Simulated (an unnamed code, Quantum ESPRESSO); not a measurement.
## YZr in the Bh ordering: electron–phonon coupling with Quantum ESPRESSO

Aim: mode couplings and λ of YZr in the Bh ordering by double-delta sums in Quantum ESPRESSO. The first relaxation steps of the session are not shown, so no cell shown is the starting entry, unless a step says so.

Program: the unnamed code and Quantum ESPRESSO 7.5. Level of theory: DFT PBEsol, scalar-relativistic, plane waves, PAW, in the first sound run; inputs show where later runs differ. Results are calculated unless marked as measured.

The structure was built from a prototype and need not be the compound's stable phase.

## (1) The cell after earlier relaxation steps

The structure is hexagonal, space group P-6m2 (No. 187). The conventional cell has a = 3.357 Å, b = 3.357 Å, c = 5.334 Å, α = 90.00°, β = 90.00°, γ = 120.00°. Nearest to Y lie 6 Zr at 3.30 Å and 6 Y at 3.36 Å. Zr has 6 Y at 3.30 Å and 6 Zr at 3.36 Å nearest. Farther neighbours are not listed.

## (2) Tight relaxation

Phonons are second derivatives about the minimum, so the remaining forces must be small: the thresholds are tightened. Earlier relaxation steps are not shown.

input.yaml

```yaml
crystal:
  lattice:
    - [3.3573815524, 2.838e-06, 0.0]
    - [-1.678693234, 2.9075762956, 0.0]
    - [0.0, 0.0, 5.33373034]
  atoms:
    - { symbol: "Y", position: [0.3333333333, 0.6666666667, 0.25] }
    - { symbol: Zr, position: [0.6666666667, 0.3333333333, 0.75] }
kpoints:
  mp_grid: { grid: [12, 12, 6] }
hamiltonian:
  xc: pbesol
scf:
  occupations: { method: methfessel_paxton, width: 0.2 }
output:
  forces: true
  stress: true
  eigenvalues: true
relax:
  adjacent_minimum: "off"
  f_tol: 0.001
  max_steps: 60
  cell: { stress_tol: 0.01 }
```

On the command line:

```
> dft run input.yaml --threads 4 --pin off --max-ram 8192MiB --backend cpu --events-out ev --progress --plain --runs-dir out
```

Numbers of over 12 decimals in the logs are rounded to 6 here.

Log:

```text
[the first part of the log is left out]
  E_xc         = -332.042061
  E_vxc        = -388.358142  (∫ρ·V_xc dr)
  E_paw        = -5673.857280  (= ΣΔE_a)
  E_vpaw       = -136.710915  (= ΣTr[D̂ρ^β])
  E_aug_tail   = 0.000026  (compensation charges beyond the density's cutoff)
  E_ewald      = -1857.004706
  E_core_change = 0.314493  (= ΣΔE_core)
  E_smearing   = -0.006915  (= −TS)
  E_closure    = -0.000000  (closes the sum)
  Σ components = -7923.471925   (vs F -7923.471925, Δ=0.00e0)
--- Forces (eV/Å), atoms counted from 1 ---
  atom   1  Y      0.00000000    -0.00000000    -0.00000000
  atom   2  Zr     0.00000000     0.00000000     0.00000000
  max |Σ_I F_I| component: 1.85e-17 eV/Å
--- Stress (GPa, compression-positive) ---
        0.000018       0.000000       0.000000
        0.000000       0.000018      -0.000000
        0.000000      -0.000000      -0.000010
  P = ⅓ Tr σ = 0.0000 GPa (0.000 kbar)
--- Band table (eV; the first three rows and the last of 76) ---
  k-point 0: bands = ["-36.6431", "-29.9214", "-14.7971", "-14.4173", "-14.4173", "-9.9724", "-9.5971", "-9.5971", "6.9374", "9.6309", "13.2232", "13.2232", "13.4143", "13.7143", "14.5064", "14.5064"]
  k-point 1: bands = ["-36.6431", "-29.9218", "-14.7886", "-14.4172", "-14.4172", "-9.9903", "-9.5974", "-9.5974", "7.1554", "9.5840", "13.0123", "13.1557", "13.1557", "13.6190", "14.1150", "14.1150"]
  k-point 2: bands = ["-36.6429", "-29.9227", "-14.7714", "-14.4168", "-14.4168", "-10.0260", "-9.5981", "-9.5981", "7.7554", "9.2933", "12.4648", "13.0754", "13.0754", "13.2811", "13.7776", "13.7776"]
  k-point 75: bands = ["-36.5839", "-29.8087", "-14.7601", "-14.7455", "-14.6970", "-10.1701", "-10.1527", "-9.8612", "11.1663", "11.2130", "11.2324", "11.3643", "12.1654", "12.7772", "14.6589", "14.6776"]
--- Relaxed structure (4 steps of the walk, 4 accepted, 1 SCFs on fresh bases) ---
  F+E_penalty+E_count = -7923.47192496 eV   max|allowed force component| = 2.313e-17 eV/Å   (the final SCF, on the basis selected at the relaxed cell)
  cell:  # Å, volume = 52.0632 Å³
    - [3.358368, 2.8388455407141765e-6, 0.0]
    - [-1.679187, 2.908431, 0.0]
    - [0.0, 0.0, 5.330196]
  atoms:
    - { symbol: Y, position: [0.333333, 0.666667, 0.25] }
    - { symbol: Zr, position: [0.666667, 0.333333, 0.750000] }
```

Elapsed: 7.2 s, on 4 threads of Arm Neoverse V1, shared host; peak memory 0.42 GiB; 27 s of CPU time.

Little changed from the start: no atom moved by 0.005 Å and no cell edge by 0.1 %.

This step gave:

| Item | Value |
| --- | --- |
| pressure | 8.52e-6 GPa |
| volume per atom | 26.03 Å³ |
| metallic on mesh | yes |
| gap on the k-mesh | 0 eV |

The largest force is now zero by symmetry and the largest stress component 1.8e-5 GPa.

## (3) Ground state with pw.x

ph.x needs a tightly converged ground state on the same k mesh; the cell is that of the step before.

This step: DFT PBEsol, scalar-relativistic, plane waves, GBRV ultrasoft pseudopotentials (Quantum ESPRESSO 7.5).

pw.in

```
 &control
    calculation='scf',
    prefix='x',
    outdir='./tmp',
    pseudo_dir='./pseudo',
    tprnfor=.true.,
    tstress=.true.,
 /
 &system
    ibrav=0,
    nat=2,
    ntyp=2,
    ecutwfc=45.0,
    ecutrho=360.0,
    occupations='smearing',
    smearing='mv',
    degauss=0.01469973,
    nbnd=21,
 /
 &electrons
    conv_thr=1.0d-11,
    mixing_beta=0.5,
 /
ATOMIC_SPECIES
 Y      88.9058  Y.upf
 Zr     91.2240  Zr.upf
CELL_PARAMETERS angstrom
     3.358368237    0.000002839    0.000000000
    -1.679186577    2.908430789    0.000000000
     0.000000000    0.000000000    5.330196370
ATOMIC_POSITIONS crystal
 Y      0.333333333   0.666666667   0.250000000
 Zr     0.666666667   0.333333333   0.750000000
K_POINTS automatic
 8 8 4 0 0 0
```

On the command line:

```
> OMP_NUM_THREADS=1 mpirun -n 4 pw.x -nk 4 -in pw.in > pw.x.log
```

Log:

```text
Program PWSCF v.7.5

     This program is part of the open-source Quantum ESPRESSO suite
     for quantum simulation of materials; please cite
         "P. Giannozzi et al., J. Phys.:Condens. Matter 21 395502 (2009);
         "P. Giannozzi et al., J. Phys.:Condens. Matter 29 465901 (2017);
         "P. Giannozzi et al., J. Chem. Phys. 152 154105 (2020);
     in publications or presentations arising from this work. More details at

     Message from routine setup:
     using ibrav=0 with symmetry is DISCOURAGED, use correct ibrav instead

     G-vector sticks info
     --------------------
     sticks:   dense  smooth     PW     G-vecs:    dense   smooth      PW
     Sum        1003     499    151                40483    14317    2429

     Using Slab Decomposition

     bravais-lattice index     =            0
     lattice parameter (alat)  =       6.3464  a.u.
     unit-cell volume          =     351.3396 (a.u.)^3
     number of atoms/cell      =            2
     number of atomic types    =            2
     number of electrons       =        23.00
     number of Kohn-Sham states=           21
     kinetic-energy cutoff     =      45.0000  Ry
     charge density cutoff     =     360.0000  Ry
     scf convergence threshold =      1.0E-11
     mixing beta               =       0.5000
     number of iterations used =            8  plain     mixing
     Exchange-correlation= SLA  PW   PSX  PSC
                           (   1   4  10   8   0   0   0)

     celldm(1)=   6.346396  celldm(2)=   0.000000  celldm(3)=   0.000000
     celldm(4)=   0.000000  celldm(5)=   0.000000  celldm(6)=   0.000000

     crystal axes: (cart. coord. in units of alat)
               a(1) = (   1.000000   0.000001   0.000000 )
               a(2) = (  -0.500001   0.866025   0.000000 )
               a(3) = (   0.000000   0.000000   1.587139 )

     reciprocal axes: (cart. coord. in units 2 pi/alat)
               b(1) = (  1.000000  0.577351 -0.000000 )
               b(2) = ( -0.000001  1.154701  0.000000 )
               b(3) = (  0.000000 -0.000000  0.630065 )

     PseudoPot. # 1 for Y  read from file:
     ./pseudo/Y.upf
     Pseudo is Ultrasoft + core correction, Zval = 11.0
     Using radial grid of  885 points,  6 beta functions with:
                l(1) =   0
                l(2) =   0
                l(3) =   1
                l(4) =   1
                l(5) =   2
                l(6) =   2
     Q(r) pseudized with  8 coefficients,  rinner =    1.200   1.200   1.200
                                                       1.200   1.200

     PseudoPot. # 2 for Zr read from file:
     ./pseudo/Zr.upf
     Pseudo is Ultrasoft + core correction, Zval = 12.0
     Using radial grid of  887 points,  6 beta functions with:
                l(1) =   0
                l(2) =   0
                l(3) =   1
                l(4) =   1
                l(5) =   2
                l(6) =   2
     Q(r) pseudized with  6 coefficients,  rinner =    1.200   1.200   1.200
                                                       1.200   1.200

     atomic species   valence    mass     pseudopotential
     Y                11.00    88.90580     Y ( 1.00)
     Zr               12.00    91.22400     Zr( 1.00)

      6 Sym. Ops. (no inversion) found ( 3 have fractional translation)

   Cartesian axes

     site n.     atom                  positions (alat units)
         1        Y      tau(   1) = (  -0.0000005   0.5773503   0.3967847  )
         2        Zr     tau(   2) = (   0.4999998   0.2886756   1.1903541  )

     number of k points=    36  Marzari-Vanderbilt smearing, width (Ry)=  0.0147
                       cart. coord. in units 2pi/alat
        k(    1) = (   0.0000000   0.0000000   0.0000000), wk =   0.0078125
        k(    2) = (   0.0000000   0.0000000   0.1575162), wk =   0.0156250
        k(    3) = (   0.0000000   0.0000000  -0.3150323), wk =   0.0078125
        k(    4) = (  -0.0000001   0.1443376   0.0000000), wk =   0.0468750
        k(    5) = (  -0.0000001   0.1443376   0.1575162), wk =   0.0937500
        k(    6) = (  -0.0000001   0.1443376  -0.3150323), wk =   0.0468750
        k(    7) = (  -0.0000002   0.2886751   0.0000000), wk =   0.0468750
        k(    8) = (  -0.0000002   0.2886751   0.1575162), wk =   0.0937500
        k(    9) = (  -0.0000002   0.2886751  -0.3150323), wk =   0.0468750
        k(   10) = (  -0.0000004   0.4330127   0.0000000), wk =   0.0468750
        k(   11) = (  -0.0000004   0.4330127   0.1575162), wk =   0.0937500
        k(   12) = (  -0.0000004   0.4330127  -0.3150323), wk =   0.0468750
        k(   13) = (   0.0000005  -0.5773503   0.0000000), wk =   0.0234375
        k(   14) = (   0.0000005  -0.5773503   0.1575162), wk =   0.0468750
        k(   15) = (   0.0000005  -0.5773503  -0.3150323), wk =   0.0234375
        k(   16) = (   0.1249998   0.2165065   0.0000000), wk =   0.0468750
[...]
k(   29) = (   0.1250003  -0.3608438   0.1575162), wk =   0.0937500
        k(   30) = (   0.1250003  -0.3608438  -0.3150323), wk =   0.0468750
        k(   31) = (   0.2499996   0.4330129   0.0000000), wk =   0.0468750
        k(   32) = (   0.2499996   0.4330129   0.1575162), wk =   0.0937500
        k(   33) = (   0.2499996   0.4330129  -0.3150323), wk =   0.0468750
        k(   34) = (   0.2499995   0.5773505   0.0000000), wk =   0.0468750
        k(   35) = (   0.2499995   0.5773505   0.1575162), wk =   0.0937500
        k(   36) = (   0.2499995   0.5773505  -0.3150323), wk =   0.0468750

     Dense  grid:    40483 G-vectors     FFT dimensions: (  40,  40,  64)

     Smooth grid:    14317 G-vectors     FFT dimensions: (  27,  27,  48)

     Check: negative core charge=   -0.000001

     Initial potential from superposition of free atoms

     starting charge      22.9939, renormalised to      23.0000

     negative rho (up, down):  6.047E-02 0.000E+00
     Starting wfcs are   26 randomized atomic wfcs

     Self-consistent Calculation

     iteration #  1     ecut=    45.00 Ry     beta= 0.50
     Davidson diagonalization with overlap
     ethr =  1.00E-02,  avg # of iterations =  2.7

     Threshold (ethr) on eigenvalues was too large:
     Diagonalizing with lowered threshold

     Davidson diagonalization with overlap
     ethr =  9.73E-05,  avg # of iterations =  4.6

     negative rho (up, down):  6.095E-02 0.000E+00

     total energy              =    -191.76647014 Ry
     estimated scf accuracy    <       0.02641061 Ry

     iteration #  2     ecut=    45.00 Ry     beta= 0.50
     Davidson diagonalization with overlap
[...]
negative rho (up, down):  6.161E-02 0.000E+00

     total energy              =    -191.76979999 Ry
     estimated scf accuracy    <          7.8E-10 Ry

     iteration #  9     ecut=    45.00 Ry     beta= 0.50
     Davidson diagonalization with overlap
     ethr =  3.41E-12,  avg # of iterations =  1.6

     negative rho (up, down):  6.161E-02 0.000E+00

     total energy              =    -191.76979999 Ry
     estimated scf accuracy    <          2.0E-11 Ry

     iteration # 10     ecut=    45.00 Ry     beta= 0.50
     Davidson diagonalization with overlap
     ethr =  1.00E-13,  avg # of iterations =  4.0

     negative rho (up, down):  6.161E-02 0.000E+00

     End of self-consistent calculation

          k = 0.0000 0.0000 0.0000 (  1785 PWs)   bands (ev):

   -36.4563 -29.7552 -14.6133 -14.2289 -14.2289  -9.7992  -9.4289  -9.4289
     7.1268   9.8234  13.4254  13.4254  13.6003  13.9067  14.6918  14.6918
    14.7026  14.7026  17.4990  17.4990  21.2664

          k = 0.0000 0.0000 0.1575 (  1774 PWs)   bands (ev):

   -36.4561 -29.7560 -14.5962 -14.2286 -14.2286  -9.8348  -9.4295  -9.4295
     7.6050   9.6773  12.8939  13.3090  13.3090  13.6571  14.1247  14.1247
    15.5439  15.5439  17.5970  17.5970  21.6928

          k = 0.0000 0.0000-0.3150 (  1798 PWs)   bands (ev):

   -36.4560 -29.7568 -14.5789 -14.2283 -14.2283  -9.8704  -9.4302  -9.4302
     8.6499   8.8968  12.4958  13.2538  13.2633  13.2633  13.8143  13.8143
    16.2802  16.2802  17.4339  17.4339  22.0240

          k =-0.0000 0.1443 0.0000 (  1783 PWs)   bands (ev):

   -36.4487 -29.7407 -14.5988 -14.3000 -14.2456  -9.7881  -9.5562  -9.4565
     7.5284  10.1849  12.8503  12.9581  13.7753  14.0143  14.4191  14.4659
    14.6046  15.0792  17.6963  18.3522  21.3466

          k =-0.0000 0.1443 0.1575 (  1786 PWs)   bands (ev):

   -36.4485 -29.7414 -14.5847 -14.3006 -14.2452  -9.8174  -9.5547  -9.4575
     7.9791  10.0536  12.3710  12.9144  13.4703  13.6092  14.1576  14.2791
    15.5014  15.5676  17.6494  17.9364  22.5336

          k =-0.0000 0.1443-0.3150 (  1800 PWs)   bands (ev):

   -36.4484 -29.7422 -14.5704 -14.3013 -14.2448  -9.8462  -9.5537  -9.4584
     8.9792   9.2472  12.2679  12.7549  13.0769  13.5709  13.8864  14.0163
    16.3318  16.3459  17.2574  17.3862  22.8565

          k =-0.0000 0.2887 0.0000 (  1790 PWs)   bands (ev):

   -36.4301 -29.7056 -14.5636 -14.4683 -14.2856  -9.8522  -9.7610  -9.5225
     8.5668  10.8154  11.8688  12.2027  13.5593  13.8809  14.0223  14.7560
    15.3729  16.1783  18.0044  19.9821  21.0095

          k =-0.0000 0.2887 0.1575 (  1786 PWs)   bands (ev):

   -36.4300 -29.7060 -14.5572 -14.4705 -14.2850  -9.8488  -9.7726  -9.5241
     8.8978  10.7443  11.5757  12.3434  13.1477  13.9364  13.9889  14.7477
    15.8326  16.2111  17.7171  18.6638  21.7635

          k =-0.0000 0.2887-0.3150 (  1790 PWs)   bands (ev):

[...]
16.8238  16.8593  16.9107  17.2647  23.1768

          k =-0.0000 0.4330 0.0000 (  1790 PWs)   bands (ev):

[...]
16.7572  17.7494  18.1776  20.4325  21.4249

          k =-0.0000 0.4330 0.1575 (  1798 PWs)   bands (ev):

[...]
16.7738  17.0791  18.1460  19.0653  20.9122

          k =-0.0000 0.4330-0.3150 (  1788 PWs)   bands (ev):

[...]
16.7731  17.2535  17.5709  18.0610  21.8831

          k = 0.0000-0.5774 0.0000 (  1790 PWs)   bands (ev):

[...]
18.1797  18.2243  18.8934  19.3747  20.9385

          k = 0.0000-0.5774 0.1575 (  1788 PWs)   bands (ev):

[...]
17.0620  17.8166  18.7774  18.8997  20.6607

          k = 0.0000-0.5774-0.3150 (  1788 PWs)   bands (ev):

[...]
16.9266  17.4810  18.2238  18.8979  20.6807

          k = 0.1250 0.2165 0.0000 (  1803 PWs)   bands (ev):

[...]
14.9302  15.9436  17.8024  19.6403  21.1738

          k = 0.1250 0.2165 0.1575 (  1782 PWs)   bands (ev):

[...]
k = 0.1250 0.2165-0.3150 (  1788 PWs)   bands (ev):

[...]
k = 0.1250 0.3608 0.0000 (  1781 PWs)   bands (ev):

[...]
k = 0.1250 0.3608 0.1575 (  1792 PWs)   bands (ev):

[...]
k = 0.1250 0.3608-0.3150 (  1782 PWs)   bands (ev):

[...]
k = 0.1250 0.5052 0.0000 (  1793 PWs)   bands (ev):

[...]
k = 0.1250 0.5052 0.1575 (  1793 PWs)   bands (ev):

[...]
k = 0.1250 0.5052-0.3150 (  1798 PWs)   bands (ev):

[...]
k = 0.1250-0.5052 0.0000 (  1793 PWs)   bands (ev):

[...]
k = 0.1250-0.5052 0.1575 (  1793 PWs)   bands (ev):

[...]
k = 0.1250-0.5052-0.3150 (  1798 PWs)   bands (ev):

[...]
k = 0.1250-0.3608 0.0000 (  1781 PWs)   bands (ev):

[...]
k = 0.1250-0.3608 0.1575 (  1792 PWs)   bands (ev):

[...]
16.2667  16.9995  17.9121  19.2178  21.4703

          k = 0.1250-0.3608-0.3150 (  1782 PWs)   bands (ev):

[...]
16.7850  17.1094  17.4521  18.0161  22.9494

          k = 0.2500 0.4330 0.0000 (  1783 PWs)   bands (ev):

[...]
16.9738  17.6585  18.5610  19.9390  20.6820

          k = 0.2500 0.4330 0.1575 (  1793 PWs)   bands (ev):

[...]
16.6604  17.5467  19.0855  19.3259  21.2538

          k = 0.2500 0.4330-0.3150 (  1790 PWs)   bands (ev):

   -36.4037 -29.6554 -14.6187 -14.5209 -14.4345 -10.0800  -9.7792  -9.7081
    10.6186  10.7186  11.9063  12.3096  12.4279  12.8666  14.4996  14.7876
    17.2276  17.7045  18.0336  19.5228  22.2823

          k = 0.2500 0.5774 0.0000 (  1797 PWs)   bands (ev):

   -36.3983 -29.6450 -14.6156 -14.5033 -14.4901 -10.1002  -9.8787  -9.7130
    10.8208  11.0736  11.3007  11.7210  12.8221  13.4011  14.4696  16.7699
    17.2691  17.5680  18.4622  19.2055  19.5025

          k = 0.2500 0.5774 0.1575 (  1796 PWs)   bands (ev):

   -36.3983 -29.6449 -14.6188 -14.5090 -14.4911 -10.0932  -9.8770  -9.7022
    10.7258  11.3764  11.5316  11.5513  12.6819  13.1437  14.4975  16.1801
    16.7719  17.6105  18.9690  19.3098  20.8541

          k = 0.2500 0.5774-0.3150 (  1802 PWs)   bands (ev):

   -36.3983 -29.6448 -14.6221 -14.5148 -14.4920 -10.0867  -9.8747  -9.6915
    10.8828  10.9757  11.8262  12.0287  12.4060  12.8592  14.8597  14.9240
    16.7289  17.7467  19.1733  20.3995  21.5503

     the Fermi energy is    12.2072 ev

!    total energy              =    -191.76979999 Ry
     estimated scf accuracy    <          1.3E-12 Ry
     smearing contrib. (-TS)   =       0.00015721 Ry
     internal energy E=F+TS    =    -191.76995720 Ry

     The total energy is F=E-TS. E is the sum of the following terms:
     one-electron contribution =     -36.51827426 Ry
     hartree contribution      =      26.10554465 Ry
     xc contribution           =     -44.86989919 Ry
     ewald contribution        =    -136.48732840 Ry

     convergence has been achieved in  10 iterations

     negative rho (up, down):  6.161E-02 0.000E+00

     Forces acting on atoms (cartesian axes, Ry/au):

     atom    1 type  1   force =     0.00000000    0.00000000   -0.00000000
     atom    2 type  2   force =     0.00000000    0.00000000   -0.00000000

     Total force =     0.000000     Total SCF correction =     0.000000

     Computing stress (Cartesian axis) and pressure

     negative rho (up, down):  6.161E-02 0.000E+00
          total   stress  (Ry/bohr**3)                   (kbar)     P=       -0.67
  -0.00000569   0.00000000   0.00000000           -0.84        0.00        0.00
   0.00000000  -0.00000569  -0.00000000            0.00       -0.84       -0.00
   0.00000000   0.00000000  -0.00000225            0.00        0.00       -0.33

     Writing all to output data dir ./tmp/x.save/ :
     XML data file, charge density, pseudopotentials, collected wavefunctions

   JOB DONE.
```

This step gave:

```
pressure : -0.06700 GPa
```

With these potentials, mesh and smearing the cell is at -0.067 GPa.

(Part 1 of 3 ends here.)

[Logs are printed without paths, hosts, clocks, repeated set-up lines and the standing remarks that a program may print on its own settings, such as how far it seeks lower states.]

[Hosts, paths, dates, database ids (printed as entryN), source tags and the programs' standing remarks are cut or masked in the printed files.]
